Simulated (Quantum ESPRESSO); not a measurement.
# ZrB2 (P6/mmm): pw.x, ph.x and EPW, part 2 of 5

Aim: the electron–phonon coupling and the phonon-limited resistivity of ZrB2 (P6/mmm), by Wannier interpolation to fine meshes.

Quantum ESPRESSO 7.5; DFT PBE, scalar-relativistic, plane waves, PseudoDojo 0.4.1 norm-conserving pseudopotentials.

So far. Step 2 (Relaxation): The volume ends at 10.28 Å³ an atom, +0.3 % from the start. Step 3 (Ground state): The Fermi level lies at 15.90 eV and the pressure is 0.0097 GPa.

### 4. Phonons on the coarse mesh

ph.x gives the dynamical matrices and the changes of the potential on a coarse q mesh, which EPW interpolates.

Input file ph.in:

```
phonons
&inputph
   prefix = 'x'
   outdir = './tmp'
   tr2_ph = 1.0d-14
   fildyn = 'x.dyn'
   fildvscf = 'dvscf'
   ldisp = .true.
   nq1 = 3
   nq2 = 3
   nq3 = 2
   alpha_mix(1) = 0.5
   amass(1) = 91.224
   amass(2) = 10.81
/
```

On the command line:

```console
OMP_NUM_THREADS=1 mpirun -n 8 ph.x -nk 8 -in ph.in > ph.out
```

Log:

```text
[banner, memory and clock lines left out]
Program PHONON v.7.5

     ./tmp/x.save/

     IMPORTANT: XC functional enforced from input :
     Exchange-correlation= PBE
                           (   1   4   3   4   0   0   0)
     Any further DFT definition will be discarded
     Please, verify this is what you really want

     G-vector sticks info

     Reading collected, re-writing distributed wavefunctions in ./tmp/

     Dynamical matrices for ( 3, 3, 2)  uniform grid of q-points
     (   6 q-points):
       N         xq(1)         xq(2)         xq(3)
       1   0.000000000   0.000000000   0.000000000
       2   0.000000000   0.000000000  -0.448031538
       3   0.000000000   0.384900179   0.000000000
       4   0.000000000   0.384900179  -0.448031538
       5   0.333333333   0.577350275   0.000000000
       6   0.333333333   0.577350275  -0.448031538

     Number and degeneracy of irreps per q-point
       N         xq(1)         xq(2)         xq(3)   N irreps
       1   0.000000000   0.000000000   0.000000000       6
        1   2   1   1   2   2
       2   0.000000000   0.000000000  -0.448031538       6
        1   2   1   1   2   2
       3   0.000000000   0.384900179   0.000000000       9
     No degeneracy
       4   0.000000000   0.384900179  -0.448031538       9
     No degeneracy
       5   0.333333333   0.577350275   0.000000000       6
        2   1   1   2   1   2
       6   0.333333333   0.577350275  -0.448031538       6
        2   2   2   1   1   1

     Saving dvscf to file. Distribute only q points, not irreducible representations.

     Calculation of q =    0.0000000   0.0000000   0.0000000

     phonons

     bravais-lattice index     =            0
     lattice parameter (alat)  =       5.9947  a.u.
     unit-cell volume          =     208.2076 (a.u.)^3
     number of atoms/cell      =            3
     number of atomic types    =            2
     kinetic-energy cut-off    =      76.0000  Ry
     charge density cut-off    =     304.0000  Ry
     convergence threshold     =      1.0E-14
     beta                      =       0.5000
     number of iterations used =            4
     Exchange-correlation= PBE
                           (   1   4   3   4   0   0   0)

     celldm(1)=    5.99471  celldm(2)=    0.00000  celldm(3)=    0.00000
     celldm(4)=    0.00000  celldm(5)=    0.00000  celldm(6)=    0.00000

     crystal axes: (cart. coord. in units of alat)
               a(1) = (  1.0000  0.0000  0.0000 )
               a(2) = ( -0.5000  0.8660  0.0000 )
               a(3) = (  0.0000  0.0000  1.1160 )

     reciprocal axes: (cart. coord. in units 2 pi/alat)
               b(1) = (  1.0000  0.5774 -0.0000 )
               b(2) = (  0.0000  1.1547  0.0000 )
               b(3) = (  0.0000 -0.0000  0.8961 )

     Atoms inside the unit cell:

     Cartesian axes

     site n.  atom      mass           positions (alat units)
        1  Zr     91.2240   tau(    1) = (    0.00000    0.00000    0.00000  )
        2  B      10.8100   tau(    2) = (   -0.00000    0.57735    0.55800  )
        3  B      10.8100   tau(    3) = (    0.50000    0.28868    0.55800  )

     Computing dynamical matrix for
                    q = (   0.0000000   0.0000000   0.0000000 )

     25 Sym.Ops. (with q -> -q+G )

     G cutoff =  276.7262  (  18625 G-vectors)     FFT grid: ( 36, 36, 40)

     number of k points=    48  Marzari-Vanderbilt smearing, width (Ry)=  0.0200

     PseudoPot. # 1 for Zr read from file:
     ./pseudo/Zr.upf
     Pseudo is Norm-conserving + core correction, Zval = 12.0
     Using radial grid of 1622 points,  6 beta functions with:
                l(1) =   0
                l(2) =   0
                l(3) =   1
                l(4) =   1
                l(5) =   2
                l(6) =   2

     PseudoPot. # 2 for B  read from file:
     ./pseudo/B.upf
     Pseudo is Norm-conserving + core correction, Zval =  3.0
     Using radial grid of 1534 points,  4 beta functions with:
                l(1) =   0
                l(2) =   0
                l(3) =   1
                l(4) =   1

     Mode symmetry, D_6h(6/mmm) point group:

     Atomic displacements:
     There are    6 irreducible representations

     Representation     1      1 modes -  To be done

     Representation     2      2 modes -  To be done

     Representation     3      1 modes -  To be done

     Representation     4      1 modes -  To be done

     Representation     5      2 modes -  To be done

     Representation     6      2 modes -  To be done

     Alpha used in Ewald sum =   2.8000

     Representation #   1 mode #   1

     Self-consistent Calculation

     Pert. #  1: Fermi energy shift (Ry) =    -2.8912E-19    -7.6530E-42

      thresh= 1.000E-02 alpha_mix =  0.500 |ddv_scf|^2 =  5.900E-08

     Pert. #  1: Fermi energy shift (Ry) =     2.8912E-19    -3.0612E-41

      thresh= 2.429E-05 alpha_mix =  0.500 |ddv_scf|^2 =  7.204E-09

     Pert. #  1: Fermi energy shift (Ry) =     0.0000E+00    -7.6530E-42

      thresh= 8.488E-06 alpha_mix =  0.500 |ddv_scf|^2 =  1.675E-10

     Pert. #  1: Fermi energy shift (Ry) =    -2.8912E-19    -3.8265E-42

      thresh= 1.294E-06 alpha_mix =  0.500 |ddv_scf|^2 =  2.694E-13

     Pert. #  1: Fermi energy shift (Ry) =     2.8912E-19    -9.5662E-43

      thresh= 5.191E-08 alpha_mix =  0.500 |ddv_scf|^2 =  2.918E-14

     Pert. #  1: Fermi energy shift (Ry) =     2.8912E-19    -4.7831E-43

      thresh= 1.708E-08 alpha_mix =  0.500 |ddv_scf|^2 =  1.210E-17

     End of self-consistent calculation

     Convergence has been achieved

     Representation #   2 modes #   2   3

     Self-consistent Calculation

     Pert. #  1: Fermi energy shift (Ry) =    -3.7947E-19     3.4438E-41
     Pert. #  2: Fermi energy shift (Ry) =    -1.2288E-18     3.0612E-41

      thresh= 1.000E-02 alpha_mix =  0.500 |ddv_scf|^2 =  1.506E-07

     Pert. #  1: Fermi energy shift (Ry) =    -2.1684E-19     6.9355E-42
     Pert. #  2: Fermi energy shift (Ry) =    -7.9508E-19     2.8699E-42

      thresh= 3.880E-05 alpha_mix =  0.500 |ddv_scf|^2 =  6.464E-09

     Pert. #  1: Fermi energy shift (Ry) =    -2.8912E-19     1.1958E-42
     Pert. #  2: Fermi energy shift (Ry) =    -2.1684E-19    -1.4349E-42

      thresh= 8.040E-06 alpha_mix =  0.500 |ddv_scf|^2 =  9.850E-11

     Pert. #  1: Fermi energy shift (Ry) =    -5.7824E-19    -4.7831E-43
     Pert. #  2: Fermi energy shift (Ry) =     0.0000E+00    -2.0328E-42

      thresh= 9.925E-07 alpha_mix =  0.500 |ddv_scf|^2 =  2.063E-12

     Pert. #  1: Fermi energy shift (Ry) =    -1.1203E-18    -4.7831E-43
     Pert. #  2: Fermi energy shift (Ry) =     1.1565E-18    -2.1524E-42

[...]
crystal axes: (cart. coord. in units of alat)
               a(1) = (   1.000000   0.000000   0.000000 )
               a(2) = (  -0.500000   0.866025   0.000000 )
               a(3) = (   0.000000   0.000000   1.115993 )

     reciprocal axes: (cart. coord. in units 2 pi/alat)
               b(1) = (  1.000000  0.577350 -0.000000 )
               b(2) = (  0.000000  1.154701  0.000000 )
               b(3) = (  0.000000 -0.000000  0.896063 )

     PseudoPot. # 1 for Zr read from file:
     ./pseudo/Zr.upf
     Pseudo is Norm-conserving + core correction, Zval = 12.0
     Using radial grid of 1622 points,  6 beta functions with:
                l(1) =   0
                l(2) =   0
                l(3) =   1
                l(4) =   1
                l(5) =   2
                l(6) =   2

     PseudoPot. # 2 for B  read from file:
     ./pseudo/B.upf
     Pseudo is Norm-conserving + core correction, Zval =  3.0
     Using radial grid of 1534 points,  4 beta functions with:
[...]
atomic species   valence    mass     pseudopotential
     Zr               12.00    91.22400     Zr( 1.00)
     B                 3.00    10.81000     B ( 1.00)

     24 Sym. Ops., with inversion, found

   Cartesian axes

     site n.     atom                  positions (alat units)
         1        Zr     tau(   1) = (   0.0000000   0.0000000   0.0000000  )
         2        B      tau(   2) = (  -0.0000001   0.5773503   0.5579964  )
         3        B      tau(   3) = (   0.5000000   0.2886751   0.5579964  )

     number of k points=   152  Marzari-Vanderbilt smearing, width (Ry)=  0.0200

     Number of k-points >= 100: set verbosity='high' to print them.

     Dense  grid:    18625 G-vectors     FFT dimensions: (  36,  36,  40)

     The potential is recalculated from file :
     ./tmp/_ph0/x.q_6/x.save/charge-density

     Starting wfcs are   18 atomic wfcs

     Band Structure Calculation
     Davidson diagonalization with overlap

     ethr =  5.56E-11,  avg # of iterations = 18.3

     End of band structure calculation

     Number of k-points >= 100: set verbosity='high' to print the bands.

     the Fermi energy is    15.8986 ev

     Writing config to output data dir ./tmp/_ph0/x.q_6/x.save/ :
     XML data file

     phonons

     bravais-lattice index     =            0
     lattice parameter (alat)  =       5.9947  a.u.
     unit-cell volume          =     208.2076 (a.u.)^3
     number of atoms/cell      =            3
     number of atomic types    =            2
     kinetic-energy cut-off    =      76.0000  Ry
     charge density cut-off    =     304.0000  Ry
     convergence threshold     =      1.0E-14
     beta                      =       0.5000
     number of iterations used =            4
     Exchange-correlation= PBE
                           (   1   4   3   4   0   0   0)

     celldm(1)=    5.99471  celldm(2)=    0.00000  celldm(3)=    0.00000
     celldm(4)=    0.00000  celldm(5)=    0.00000  celldm(6)=    0.00000

     crystal axes: (cart. coord. in units of alat)
               a(1) = (  1.0000  0.0000  0.0000 )
               a(2) = ( -0.5000  0.8660  0.0000 )
               a(3) = (  0.0000  0.0000  1.1160 )

     reciprocal axes: (cart. coord. in units 2 pi/alat)
               b(1) = (  1.0000  0.5774 -0.0000 )
               b(2) = (  0.0000  1.1547  0.0000 )
               b(3) = (  0.0000 -0.0000  0.8961 )

     Atoms inside the unit cell:

     Cartesian axes

     site n.  atom      mass           positions (alat units)
        1  Zr     91.2240   tau(    1) = (    0.00000    0.00000    0.00000  )
        2  B      10.8100   tau(    2) = (   -0.00000    0.57735    0.55800  )
        3  B      10.8100   tau(    3) = (    0.50000    0.28868    0.55800  )

     Computing dynamical matrix for
                    q = (   0.3333333   0.5773503  -0.4480315 )

     12 Sym.Ops. (no q -> -q+G )

     G cutoff =  276.7262  (  18625 G-vectors)     FFT grid: ( 36, 36, 40)

     number of k points=   152  Marzari-Vanderbilt smearing, width (Ry)=  0.0200

     PseudoPot. # 1 for Zr read from file:
     ./pseudo/Zr.upf
     Pseudo is Norm-conserving + core correction, Zval = 12.0
     Using radial grid of 1622 points,  6 beta functions with:
[...]
l(3) =   1
                l(4) =   1
                l(5) =   2
                l(6) =   2

     PseudoPot. # 2 for B  read from file:
     ./pseudo/B.upf
     Pseudo is Norm-conserving + core correction, Zval =  3.0
     Using radial grid of 1534 points,  4 beta functions with:
                l(1) =   0
                l(2) =   0
                l(3) =   1
                l(4) =   1

     Mode symmetry, D_3h (-62m) point group:

     Atomic displacements:
     There are    6 irreducible representations

     Representation     1      2 modes -  To be done

     Representation     2      2 modes -  To be done

     Representation     3      2 modes -  To be done

     Representation     4      1 modes -  To be done

     Representation     5      1 modes -  To be done

     Representation     6      1 modes -  To be done

     Alpha used in Ewald sum =   2.8000

     Representation #   1 modes #   1   2

     Self-consistent Calculation

[...]
End of self-consistent calculation

     Convergence has been achieved

     Representation #   2 modes #   3   4

     Self-consistent Calculation

[...]
End of self-consistent calculation

     Convergence has been achieved

     Representation #   3 modes #   5   6

     Self-consistent Calculation

[...]
End of self-consistent calculation

     Convergence has been achieved

     Representation #   4 mode #   7

     Self-consistent Calculation

[...]
End of self-consistent calculation

     Convergence has been achieved

     Representation #   5 mode #   8

     Self-consistent Calculation

[...]
thresh= 1.606E-08 alpha_mix =  0.500 |ddv_scf|^2 =  1.813E-16

     End of self-consistent calculation

     Convergence has been achieved

     Representation #   6 mode #   9

     Self-consistent Calculation

      thresh= 1.000E-02 alpha_mix =  0.500 |ddv_scf|^2 =  7.893E-06

      thresh= 2.810E-04 alpha_mix =  0.500 |ddv_scf|^2 =  5.342E-07

      thresh= 7.309E-05 alpha_mix =  0.500 |ddv_scf|^2 =  2.520E-09

      thresh= 5.020E-06 alpha_mix =  0.500 |ddv_scf|^2 =  1.191E-10

      thresh= 1.091E-06 alpha_mix =  0.500 |ddv_scf|^2 =  1.310E-12

      thresh= 1.145E-07 alpha_mix =  0.500 |ddv_scf|^2 =  7.957E-14

      thresh= 2.821E-08 alpha_mix =  0.500 |ddv_scf|^2 =  1.431E-15

     End of self-consistent calculation

     Convergence has been achieved

     Number of q in the star =    2
     List of q in the star:
          1   0.333333333   0.577350275  -0.448031538
          2  -0.333333333  -0.577350275   0.448031538

     Diagonalizing the dynamical matrix

     q = (    0.333333333   0.577350275  -0.448031538 )

 **************************************************************************
     freq (    1) =       6.936818 [THz] =     231.387348 [cm-1]
     freq (    2) =       7.549731 [THz] =     251.831902 [cm-1]
     freq (    3) =       7.549731 [THz] =     251.831908 [cm-1]
     freq (    4) =      16.764032 [THz] =     559.187907 [cm-1]
     freq (    5) =      16.764032 [THz] =     559.187922 [cm-1]
     freq (    6) =      18.611015 [THz] =     620.796653 [cm-1]
     freq (    7) =      19.231116 [THz] =     641.480992 [cm-1]
     freq (    8) =      19.231117 [THz] =     641.481017 [cm-1]
     freq (    9) =      21.492043 [THz] =     716.897378 [cm-1]
 **************************************************************************

     Mode symmetry, D_3h (-62m) point group:

     freq (   1-   1) =        231.4  [cm-1]   --> A''2
     freq (   2-   3) =        251.8  [cm-1]   --> E'
     freq (   4-   5) =        559.2  [cm-1]   --> E'
     freq (   6-   6) =        620.8  [cm-1]   --> A''1
     freq (   7-   8) =        641.5  [cm-1]   --> E''
     freq (   9-   9) =        716.9  [cm-1]   --> A''2
```

It took 9.7 min on 8 MPI ranks of Arm Neoverse V2, shared host; 77 min of CPU time.

This step gave:

```yaml
lowest_frequency_off_the_zone_centre: 198.3 cm⁻¹
largest_magnitude_of_the_acoustic_modes_at_the_zone_centre_before_the_sum_rule: 7.203 cm⁻¹
```

Frequencies at the irreducible wavevectors:

```csv
q1,q2,q3,star,mode 1 (cm⁻¹),mode 2 (cm⁻¹),mode 3 (cm⁻¹),mode 4 (cm⁻¹),mode 5 (cm⁻¹),mode 6 (cm⁻¹),mode 7 (cm⁻¹),mode 8 (cm⁻¹),mode 9 (cm⁻¹)
0,0,0,1,3.6,7.2,7.2,447.3,447.3,466.9,530.2,762.2,762.2
0,0,0.5,1,209.5,209.5,241.2,403.1,403.1,495.4,618.1,770.9,770.9
0,0.3333,0,6,198.3,202.4,259.1,487.2,504.6,542.5,592.1,702.1,758.9
0,0.3333,0.5,6,221.7,236.7,238.9,487.7,525.9,581.2,600.1,723.4,746.8
0.3333,0.3333,0,2,241,259.3,259.3,536.8,536.8,628.3,640.7,640.7,732.5
0.3333,0.3333,0.5,2,231.4,251.8,251.8,559.2,559.2,620.8,641.5,641.5,716.9
```

The lowest mode off the zone centre lies at 198 cm⁻¹ and the highest of all solved modes at 771 cm⁻¹, so the solved wavevectors are stable. The acoustic modes at the centre lie within 7.2 cm⁻¹ of zero before the sum rule is imposed.

### 5. Bands for the check

Bands on a path serve later as the test of the Wannier interpolation; inside the frozen window, points that lie on the coarse mesh match by construction, and those between them test it.

Input file bands.in:

```
&control
   calculation = 'bands'
   prefix = 'x'
   outdir = './tmp'
   pseudo_dir = './pseudo'
   verbosity = 'high'
/
&system
   ibrav = 0
   nat = 3
   ntyp = 2
   ecutwfc = 76.0
   occupations = 'smearing'
   smearing = 'mv'
   degauss = 0.02
   nbnd = 52
/
&electrons
   conv_thr = 1.0d-10
/
ATOMIC_SPECIES
 Zr     91.2240  Zr.upf
 B      10.8100  B.upf
CELL_PARAMETERS angstrom
     3.172264100    0.000000000    0.000000000
    -1.586132100    2.747261300    0.000000000
     0.000000000    0.000000000    3.540224100
ATOMIC_POSITIONS crystal
 Zr     0.000000000   0.000000000   0.000000000
 B      0.333333300   0.666666700   0.500000000
 B      0.666666700   0.333333300   0.500000000
K_POINTS crystal
44
 0.00000000 0.00000000 0.00000000 0.02272727
 0.05000000 -0.00000000 0.00000000 0.02272727
 0.10000000 -0.00000000 0.00000000 0.02272727
 0.15000000 -0.00000000 0.00000000 0.02272727
[the list of k-points goes on]
```

On the command line:

```console
OMP_NUM_THREADS=1 mpirun -n 8 pw.x -nk 8 -in bands.in > bands.out
```

Log:

```text
[banner, memory and clock lines left out]
[...]
number of Kohn-Sham states=           52
```

Elapsed: 9.7 s, on 8 MPI ranks; 76 s of CPU time.

### 6. States on the coarse mesh

Wannier functions need the states on a full uniform k mesh, and the couplings need it to be a multiple of the q mesh.

Input file nscf.in:

```
&control
   calculation = 'nscf'
   prefix = 'x'
   outdir = './tmp'
   pseudo_dir = './pseudo'
   verbosity = 'high'
/
&system
   ibrav = 0
   nat = 3
   ntyp = 2
   ecutwfc = 76.0
   occupations = 'smearing'
   smearing = 'mv'
   degauss = 0.02
   nbnd = 52
/
&electrons
   conv_thr = 1.0d-11
/
ATOMIC_SPECIES
 Zr     91.2240  Zr.upf
 B      10.8100  B.upf
CELL_PARAMETERS angstrom
     3.172264100    0.000000000    0.000000000
    -1.586132100    2.747261300    0.000000000
     0.000000000    0.000000000    3.540224100
ATOMIC_POSITIONS crystal
 Zr     0.000000000   0.000000000   0.000000000
 B      0.333333300   0.666666700   0.500000000
 B      0.666666700   0.333333300   0.500000000
K_POINTS crystal
486
 0.00000000 0.00000000 0.00000000 0.00205761
 0.00000000 0.00000000 0.16666667 0.00205761
 0.00000000 0.00000000 0.33333333 0.00205761
 0.00000000 0.00000000 0.50000000 0.00205761
[the list of k-points goes on]
```

On the command line:

```console
OMP_NUM_THREADS=1 mpirun -n 8 pw.x -nk 8 -in nscf.in > nscf.out
```

Log:

```text
[banner, memory and clock lines left out]
[...]
number of Kohn-Sham states=           52
     the Fermi energy is    15.8986 ev
```

It took 100 s on 8 MPI ranks; 13 min of CPU time.

(Part 2 of 5 ends here.)

[The logs of pw.x and epw.x are selected lines.]

[Logs are printed without paths, hosts, clocks, repeated set-up lines and the standing remarks that a program may print on its own settings, such as how far it seeks lower states.]

[Hosts, paths, dates, database ids (printed as entryN), source tags and the programs' standing remarks are cut or masked in the printed files.]
